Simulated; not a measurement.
## Simulated STM of W2COS MXene, 2 layers, AA

What would an STM show on W2COS MXene, 2 layers, AA at several biases?

Calculated with an electronic-structure code; plane-wave DFT, PBE-D3(BJ), built-in PAW, in the first sound run; inputs show where later runs differ.

Report form: the programs' logs are mostly left out.

### Step 1. The structure

The cell holds 10 atoms: 2 S, 4 W, 2 C and 2 O. Cell: a = 3.125 Å, b = 3.125 Å, c = 58.184 Å, α = 90.0°, β = 90.0°, γ = 120.0°. Vacuum lies along c.

As a file:

```cif
data_structure
_symmetry_space_group_name_H-M 'P 1'
_symmetry_Int_Tables_number 1
_cell_length_a 3.1254
_cell_length_b 3.1254
_cell_length_c 58.1845
_cell_angle_alpha 90.000
_cell_angle_beta 90.000
_cell_angle_gamma 120.000
_cell_volume 492.21
loop_
_atom_site_label
_atom_site_type_symbol
_atom_site_fract_x
_atom_site_fract_y
_atom_site_fract_z
_atom_site_occupancy
S1 S 0.33333 0.66667 0.38326 1
W2 W 0.66667 0.33333 0.41320 1
C3 C 0.00000 0.00000 0.43439 1
W4 W 0.33333 0.66667 0.45559 1
O5 O 0.66667 0.33333 0.47465 1
S6 S 0.33333 0.66667 0.52535 1
W7 W 0.66667 0.33333 0.55529 1
C8 C 0.00000 0.00000 0.57648 1
W9 W 0.33333 0.66667 0.59768 1
O10 O 0.66667 0.33333 0.61674 1
```

### Step 2. Relaxation

The starting cell is a guess, so the in-plane lattice and the atoms are relaxed first, with the slab cut off from its images along the normal.

input.yaml

```yaml
crystal:
  lattice:
    - [3.125408, 0.0, 0.0]
    - [-1.562704, 2.7066827252, 0.0]
    - [0.0, 0.0, 58.1844764806]
  atoms:
    - { symbol: S, position: [0.3333333333, 0.6666666667, 0.3832637389] }
    - { symbol: W, position: [0.6666666667, 0.3333333333, 0.4132002413] }
    - { symbol: C, position: [0.0, 0.0, 0.4343949448] }
    - { symbol: W, position: [0.3333333333, 0.6666666667, 0.4555896483] }
    - { symbol: O, position: [0.6666666667, 0.3333333333, 0.4746495957] }
    - { symbol: S, position: [0.3333333333, 0.6666666667, 0.5253504043] }
    - { symbol: W, position: [0.6666666667, 0.3333333333, 0.5552869067] }
    - { symbol: C, position: [0.0, 0.0, 0.5764816102] }
    - { symbol: W, position: [0.3333333333, 0.6666666667, 0.5976763137] }
    - { symbol: O, position: [0.6666666667, 0.3333333333, 0.6167362611] }
  periodic: [true, true, false]
kpoints:
  mp_grid: { grid: [10, 10, 1] }
hamiltonian:
  xc: pbe
  dispersion: d3bj
scf:
  occupations: { method: fermi_dirac, width: 0.05 }
  convergence: { dr2_threshold: 1.0e-09 }
relax:
  f_tol: 0.015
  max_steps: 90
  cell: {}
output:
  write_potential: true
  write_density: true
  volumetric_format: npy
```

Run with:

```
$ dft run input.yaml --threads 2 --pin off --max-ram 3072MiB --backend cpu --events-out ev --progress --plain --runs-dir out
```

Elapsed: 4 min, on 2 threads of Arm Neoverse V2, shared host; peak memory 0.87 GiB.

The steps of the relaxation:

| step | energy less that of the first step (eV) | largest force component (eV/Å) | volume (Å³) |
| --- | --- | --- | --- |
| 1 | 0.0000 | 1.9525 | 492.21 |
| 2 | -0.6380 | 0.6233 | 486.36 |
| 3 | -0.6867 | 0.8427 | 507.10 |
| 4 | -0.7687 | 0.4170 | 505.49 |
| 5 | -0.7904 | 0.0908 | 502.24 |
| 6 | -0.7913 | 0.1466 | 502.67 |
| 7 | -0.7920 | 0.0174 | 502.78 |
| 8 | -0.7921 | 0.0021 | 502.79 |
| 9* | -0.7983 | 0.0024 | 502.79 |
| 10 | -0.7983 | 0.0010 | 502.92 |
| 11* | -0.7983 | 0.0011 | 502.92 |

Relaxation steps marked * repeat the geometry before them on a plane-wave basis chosen anew for their cell, so energy and pressure can jump there.

The run keeps the 6 symmetry operations that it works with, so distortions that break them were not tested.

| cell as run | before | after | change |
| --- | --- | --- | --- |
| a (Å) | 3.125 | 3.159 | +1.1 % |
| b (Å) | 3.125 | 3.159 | +1.1 % |

The atoms that moved most (Å, along periodic axes as changes of fractional coordinates times the final cell, across vacuum about the mean position):

| atom | dx | dy | dz | length |
| --- | --- | --- | --- | --- |
| S1 | 0.000 | 0.000 | 0.525 | 0.525 |
| W9 | 0.000 | 0.000 | -0.482 | 0.482 |
| O10 | 0.000 | 0.000 | -0.479 | 0.479 |
| W2 | 0.000 | 0.000 | 0.435 | 0.435 |
| C3 | 0.000 | 0.000 | 0.324 | 0.324 |
| C8 | 0.000 | 0.000 | -0.317 | 0.317 |
| W7 | 0.000 | 0.000 | -0.209 | 0.209 |
| O5 | 0.000 | 0.000 | 0.162 | 0.162 |

The relaxed structure:

```cif
data_structure
_symmetry_space_group_name_H-M 'P 1'
_symmetry_Int_Tables_number 1
_cell_length_a 3.1592
_cell_length_b 3.1592
_cell_length_c 58.1845
_cell_angle_alpha 90.000
_cell_angle_beta 90.000
_cell_angle_gamma 120.000
_cell_volume 502.92
loop_
_atom_site_label
_atom_site_type_symbol
_atom_site_fract_x
_atom_site_fract_y
_atom_site_fract_z
_atom_site_occupancy
S1 S 0.33333 0.66667 0.39228 1
W2 W 0.66667 0.33333 0.42068 1
C3 C 0.00000 0.00000 0.43996 1
W4 W 0.33333 0.66667 0.45823 1
O5 O 0.66667 0.33333 0.47743 1
S6 S 0.33333 0.66667 0.52342 1
W7 W 0.66667 0.33333 0.55169 1
C8 C 0.00000 0.00000 0.57104 1
W9 W 0.33333 0.66667 0.58939 1
O10 O 0.66667 0.33333 0.60850 1
```

This step gave:

| Quantity | Value |
| --- | --- |
| energy at zero smearing | -44983.9265 eV |

The lattice constant a goes from 3.125 to 3.159 Å.

### Step 3. Images and spectra

This step: plane-wave DFT, PBE-D3(BJ), built-in PAW; Tersoff-Hamann images.

In the Tersoff-Hamann model the current follows the density of the states between the Fermi level and the bias, at the tip's place. That density is a faint tail, so the mesh is dense, empty bands are added and converged tightly, and narrow windows give the spectrum.

The cell differs from the one that the last finished run ended in (c 58.184 → 29.581 Å).

input.yaml

```yaml
crystal:
  lattice:
    - [3.1592163512, 0.0, 0.0]
    - [-1.5796081756, 2.7359616162, 0.0]
    - [0.0, 0.0, 29.5806703802]
  atoms:
    - { symbol: S, position: [0.3333333333, 0.6666666667, 0.2873498095] }
    - { symbol: W, position: [0.6666666667, 0.3333333333, 0.3432103891] }
    - { symbol: C, position: [0.0, 0.0, 0.3811368406] }
    - { symbol: W, position: [0.3333333333, 0.6666666667, 0.4170638111] }
    - { symbol: O, position: [0.6666666667, 0.3333333333, 0.4548404828] }
    - { symbol: S, position: [0.3333333333, 0.6666666667, 0.545287407] }
    - { symbol: W, position: [0.6666666667, 0.3333333333, 0.6008949275] }
    - { symbol: C, position: [0.0, 0.0, 0.6389613632] }
    - { symbol: W, position: [0.3333333333, 0.6666666667, 0.675046438] }
    - { symbol: O, position: [0.6666666667, 0.3333333333, 0.7126501905] }
kpoints:
  mp_grid: { grid: [24, 24, 1] }
hamiltonian:
  xc: pbe
  dispersion: d3bj
scf:
  occupations: { method: fermi_dirac, width: 0.05 }
  convergence: { dr2_threshold: 1.0e-09 }
  n_extra_bands: 18
efield:
  axis: 3
  dipole_correction: true
  ramp_position: 0.97
  ramp_width: 0.06
output:
  band_densities:
    - { e_range: [-1.2, 0] }
    - { e_range: [-2.0, 0] }
    - { e_range: [-2.8, 0] }
    - { e_range: [0, 1.2] }
    - { e_range: [0, 2.0] }
    - { e_range: [0, 2.8] }
    - { e_range: [-3.0, -2.8] }
    - { e_range: [-2.8, -2.6] }
    - { e_range: [-2.6, -2.4] }
    - { e_range: [-2.4, -2.2] }
    - { e_range: [-2.2, -2.0] }
    - { e_range: [-2.0, -1.8] }
    - { e_range: [-1.8, -1.6] }
    - { e_range: [-1.6, -1.4] }
    - { e_range: [-1.4, -1.2] }
    - { e_range: [-1.2, -1.0] }
    - { e_range: [-1.0, -0.8] }
    - { e_range: [-0.8, -0.6] }
    - { e_range: [-0.6, -0.4] }
    - { e_range: [-0.4, -0.2] }
    - { e_range: [-0.2, 0.0] }
    - { e_range: [0.0, 0.2] }
    - { e_range: [0.2, 0.4] }
    - { e_range: [0.4, 0.6] }
    - { e_range: [0.6, 0.8] }
    - { e_range: [0.8, 1.0] }
    - { e_range: [1.0, 1.2] }
    - { e_range: [1.2, 1.4] }
    - { e_range: [1.4, 1.6] }
    - { e_range: [1.6, 1.8] }
    - { e_range: [1.8, 2.0] }
    - { e_range: [2.0, 2.2] }
    - { e_range: [2.2, 2.4] }
    - { e_range: [2.4, 2.6] }
    - { e_range: [2.6, 2.8] }
    - { e_range: [2.8, 3.0] }
  band_residual_tolerance: 0.0001
  dos: { projected: true, e_range: [-5, 4] }
  write_potential: true
  write_density: true
  volumetric_format: npy
```

Elapsed: 81 s, on 2 threads; peak memory 1.2 GiB; 2.7 min of CPU time.

Numbers from this step:

- energy at zero smearing: -44983.9568 eV
- work function, upper face: 5.773 eV
- work function, lower face: 4.917 eV
- dipole along the normal: -0.04087 e·Å
- decay constant at -1.2 V: 1.348 Å⁻¹
- decay constant at -2 V: 1.389 Å⁻¹
- decay constant at -2.8 V: 1.428 Å⁻¹
- decay constant at +1.2 V: 1.298 Å⁻¹
- decay constant at +2 V: 1.187 Å⁻¹
- decay constant at +2.8 V: 1.091 Å⁻¹
- step between the vacuum levels: 0.8556 eV

Tip height over the top atom over a1 and a2. Constant current at the density 2.114e-04 e/Å^3, sample bias +2.8 V.

Values in Å, 12 rows by 16 columns, each cell a mean:
```
2.43 2.44 2.45 2.46 2.48 2.49 2.50 2.50 2.50 2.50 2.49 2.47 2.46 2.45 2.44 2.43
2.45 2.45 2.46 2.47 2.48 2.49 2.49 2.49 2.49 2.48 2.47 2.47 2.46 2.45 2.45 2.45
2.47 2.47 2.48 2.48 2.49 2.49 2.49 2.49 2.49 2.48 2.48 2.47 2.47 2.47 2.47 2.47
2.49 2.49 2.49 2.49 2.49 2.49 2.49 2.49 2.49 2.49 2.49 2.49 2.49 2.50 2.50 2.49
2.51 2.50 2.49 2.49 2.49 2.49 2.49 2.49 2.50 2.50 2.51 2.52 2.52 2.52 2.52 2.52
2.51 2.50 2.49 2.49 2.49 2.49 2.49 2.50 2.52 2.53 2.54 2.55 2.55 2.55 2.54 2.53
2.51 2.50 2.49 2.48 2.48 2.49 2.50 2.52 2.54 2.55 2.56 2.57 2.57 2.56 2.54 2.53
2.50 2.48 2.47 2.47 2.48 2.49 2.51 2.53 2.55 2.56 2.57 2.58 2.57 2.56 2.54 2.52
2.48 2.47 2.46 2.46 2.48 2.50 2.52 2.54 2.56 2.57 2.57 2.57 2.56 2.54 2.52 2.50
2.46 2.45 2.45 2.46 2.48 2.50 2.52 2.54 2.55 2.56 2.56 2.55 2.53 2.52 2.49 2.47
2.44 2.44 2.44 2.46 2.48 2.50 2.52 2.53 2.54 2.54 2.54 2.52 2.50 2.49 2.46 2.45
2.43 2.43 2.45 2.46 2.48 2.49 2.51 2.52 2.52 2.52 2.51 2.50 2.48 2.46 2.44 2.43
```
Columns: a1 from 0 to 0.958; rows upwards: a2 from 0 to 0.958.

Tip height over the top atom over a1 and a2. Constant current at the density 7.776e-06 e/Å^3, sample bias +2.8 V.

Ten even steps from '_' (3.990 Å) to '@' (4.016 Å):
```
________....::------========------::....________
______......::::--------------::::......________
____........::::::--------::::::........________
..........::::::::::::::::::::::................
........::::::::::::::::::::::::................
::::::::::::::..........::::::::::::::::::::::::
----::::::::............::::::::----------------
------::::::..........::::::------==============
==------::::........::::------====++++++++++++==
====----::::......::::----====++++**********++++
++==----::::....::::----==++++******####******++
++==----::::::::::----==++++****##%%%%%%##****++
++==--::::::::::::--==++++**##%%%%%%%%%%%%##**++
==----::::::::::----==++**##%%%%@@@@@@%%%%##**++
==--::::::::::::--==++****%%%%@@@@@@@@%%%%****++
----::......::----==++**##%%@@@@@@@@@@%%##**++==
--::........::--==++****%%%%@@@@@@@@%%%%****++==
::..........::--==++**##%%%%@@@@@@%%%%##**++==--
............::--==++**##%%%%%%%%%%%%##**++==--::
..______....::--==++****##%%%%%%##****++==--::..
________....::--==++******####******++==--::....
________....::--==++++**********++++==--::....__
________....::--====++++++++++++====--::....____
________....::----====++++++====----::....______
```
Columns: a1 from 0 to 0.958; rows upwards: a2 from 0 to 0.958.

Tip height over the top atom over a1 and a2. Constant current at the density 5.617e-07 e/Å^3, sample bias -1.2 V.

Values in Å, 12 rows by 16 columns, each cell a mean:
```
3.974 3.976 3.979 3.983 3.988 3.992 3.995 3.996 3.996 3.994 3.991 3.987 3.982 3.978 3.976 3.974
3.980 3.980 3.981 3.981 3.982 3.982 3.983 3.983 3.983 3.982 3.982 3.981 3.981 3.980 3.980 3.980
3.988 3.986 3.982 3.979 3.976 3.975 3.974 3.975 3.977 3.979 3.983 3.986 3.988 3.990 3.990 3.990
3.997 3.991 3.983 3.978 3.973 3.970 3.971 3.974 3.980 3.985 3.993 3.999 4.003 4.005 4.004 4.002
4.003 3.994 3.984 3.977 3.972 3.971 3.975 3.981 3.991 4.000 4.009 4.015 4.020 4.020 4.017 4.012
4.005 3.995 3.984 3.978 3.975 3.977 3.985 3.994 4.007 4.017 4.027 4.032 4.034 4.032 4.026 4.018
4.004 3.993 3.983 3.979 3.980 3.986 3.997 4.008 4.022 4.032 4.041 4.044 4.044 4.039 4.028 4.018
3.999 3.989 3.982 3.981 3.986 3.995 4.008 4.020 4.034 4.043 4.048 4.049 4.045 4.038 4.025 4.013
3.991 3.984 3.981 3.983 3.992 4.003 4.016 4.028 4.039 4.045 4.048 4.046 4.038 4.029 4.015 4.004
3.983 3.979 3.980 3.985 3.996 4.006 4.019 4.028 4.037 4.040 4.039 4.034 4.025 4.016 4.002 3.992
3.976 3.975 3.979 3.985 3.996 4.005 4.015 4.022 4.026 4.027 4.024 4.018 4.009 4.000 3.988 3.981
3.973 3.974 3.979 3.985 3.994 4.000 4.007 4.011 4.012 4.011 4.006 4.001 3.993 3.986 3.979 3.974
```
Columns: a1 from 0 to 0.958; rows upwards: a2 from 0 to 0.958.

Tip height over the top atom over a1 and a2. Constant current at the density 6.929e-05 e/Å^3, sample bias -2.8 V.

Ten even steps from '_' (2.27 Å) to '@' (2.68 Å):
```
::::::::----======++++++++++++======----::::::::
::::::::----------==========----------::::::::::
--::::::::::::----------------::::::::::::------
------::::::::::::::::::::::::::::::------------
------::::::................::::::------========
====--::::....__________....::::--========++====
====----::..____________..::----====++++++++++++
++==----::..__________..::----==++++**********++
++++==--::..________..::--==++++****########****
**++==--::..______..::--==++****######%%######**
**++==--::..____..::--==++****##%%%%%%%%%%%%##**
**++==--::......::--==++**####%%%%@@@@@@%%%%####
**++==--::....::--==++**####%%@@@@@@@@@@@@%%####
**++----::::::----++****##%%@@@@@@@@@@@@@@%%##**
++==--::::::::--==++**##%%@@@@@@@@@@@@@@@@%%##**
++==--::::::--==++**##%%%%@@@@@@@@@@@@@@%%%%##**
====--::::--====++**##%%@@@@@@@@@@@@@@@@%%##**++
==----::----==++**####%%@@@@@@@@@@@@@@%%####**++
----::::----==++**##%%%%@@@@@@@@@@@@%%%%##**++==
--::::::--====++**####%%%%@@@@@@%%%%####**++====
--::::----==++++**####%%%%%%%%%%%%####**++++==--
::::::----====++****##############****++====----
::::::----====++++******####******++++====----::
::::::------====++++**********++++====------::::
```
Columns: a1 from 0 to 0.958; rows upwards: a2 from 0 to 0.958.

Density over a1 and a2. Constant height 4 Å over the top atom, sample bias -2.8 V.

Ten even steps from '_' (0.76 × 1e-6 e/Å³) to '@' (1.06 × 1e-6 e/Å³):
```
::::::::::::::--------------------::::::::::::::
::::::::::::::::::::::::::::::::::::::::::::::::
::::::::::::::::............::::::::::::::::::::
::::::::::......................::::::::::::::::
--::::::......____________......::::::----------
--::::::....______________....::::::------------
----::::..________________..::::----============
----::....______________....::----====++++++====
==--::....____________....::--====++++****++++==
==--::....__________....::--==++++**********++++
==--::....________....::--==++****########****++
==--::....______....::--==++**####%%%%%%####**++
==--::............::--==++**##%%%%@@@@%%%%##**++
==--::::......::::--==++**##%%%%@@@@@@%%%%##**++
==--::::....::::--==++**##%%%%@@@@@@@@%%%%##**++
----::::::::::----==++**##%%@@@@@@@@@@%%##**++==
--::::::::::::--==++**##%%@@@@@@@@@@@@%%##**++==
--::::::::::--====++**##%%@@@@@@@@@@%%##**++====
--::::::::----==++****##%%%%%%%%%%%%##****++==--
::::::::::----==++****####%%%%%%####****++==----
::::::::::----==++++****########****++++==----::
::::::::::----====++++**********++++====----::::
::::::::::----======++++++++++++======----::::::
::::::::::--------==============--------::::::::
```
Columns: a1 from 0 to 0.958; rows upwards: a2 from 0 to 0.958.

The local density of states 4 A over the top atom by energy, zero at the Fermi level; values in e/(Å³ eV):

| energy (eV) | mean over the cell | over O (atom 10) | over W (atom 9) | over C (atom 8) |
| --- | --- | --- | --- | --- |
| -2.90 | 2.9e-7 | 4.1e-7 | 2.0e-7 | 2.7e-7 |
| -2.50 | 5.7e-7 | 6.7e-7 | 5.1e-7 | 5.5e-7 |
| -2.10 | 1.2e-7 | 1.9e-7 | 6.7e-8 | 1.2e-7 |
| -1.70 | 9.7e-8 | 1.5e-7 | 5.2e-8 | 9.5e-8 |
| -1.30 | 1.7e-7 | 2.2e-7 | 1.2e-7 | 1.5e-7 |
| -0.90 | 3.1e-7 | 3.8e-7 | 2.8e-7 | 2.9e-7 |
| -0.50 | 4.0e-7 | 4.7e-7 | 3.7e-7 | 3.7e-7 |
| -0.10 | 7.7e-7 | 8.7e-7 | 7.3e-7 | 7.1e-7 |
| 0.10 | 7.8e-7 | 8.7e-7 | 7.4e-7 | 7.2e-7 |
| 0.50 | 4.0e-7 | 4.6e-7 | 4.2e-7 | 3.1e-7 |
| 0.90 | 8.1e-7 | 7.6e-7 | 8.7e-7 | 8.1e-7 |
| 1.30 | 7.8e-7 | 8.2e-7 | 7.9e-7 | 7.3e-7 |
| 1.70 | 4.5e-6 | 4.8e-6 | 4.2e-6 | 4.4e-6 |
| 2.10 | 6.4e-6 | 6.5e-6 | 6.4e-6 | 6.4e-6 |
| 2.50 | 3.1e-6 | 3.0e-6 | 3.1e-6 | 3.1e-6 |
| 2.90 | 4.4e-6 | 4.5e-6 | 4.3e-6 | 4.3e-6 |

States from -2.8 to 0 eV. The planar mean of the window's density by height over the top atom:

| height over the top atom (Å) | planar mean of the window's density (e/Å³) |
| --- | --- |
| 1.50 | 0.00145 |
| 1.75 | 6.6e-4 |
| 2.00 | 3.1e-4 |
| 2.25 | 1.5e-4 |
| 2.50 | 6.9e-5 |
| 2.75 | 3.3e-5 |
| 3.00 | 1.6e-5 |
| 3.25 | 7.7e-6 |
| 3.50 | 3.7e-6 |
| 3.75 | 1.8e-6 |
| 4.00 | 8.8e-7 |
| 4.25 | 4.3e-7 |
| 4.50 | 2.1e-7 |
| 4.75 | 1.1e-7 |
| 5.00 | 5.3e-8 |
| 5.25 | 2.7e-8 |
| 5.50 | 1.3e-8 |
| 5.75 | 6.7e-9 |
| 6.00 | 3.4e-9 |
| 6.25 | 1.7e-9 |
| 6.50 | 8.9e-10 |
| 6.75 | 4.5e-10 |

(Part 1 of 2 ends here.)

[Logs are printed without paths, hosts, clocks, repeated set-up lines and the standing remarks that a program may print on its own settings, such as how far it seeks lower states.]

[Hosts, paths, dates, database ids (printed as entryN), source tags and the programs' standing remarks are cut or masked in the printed files.]
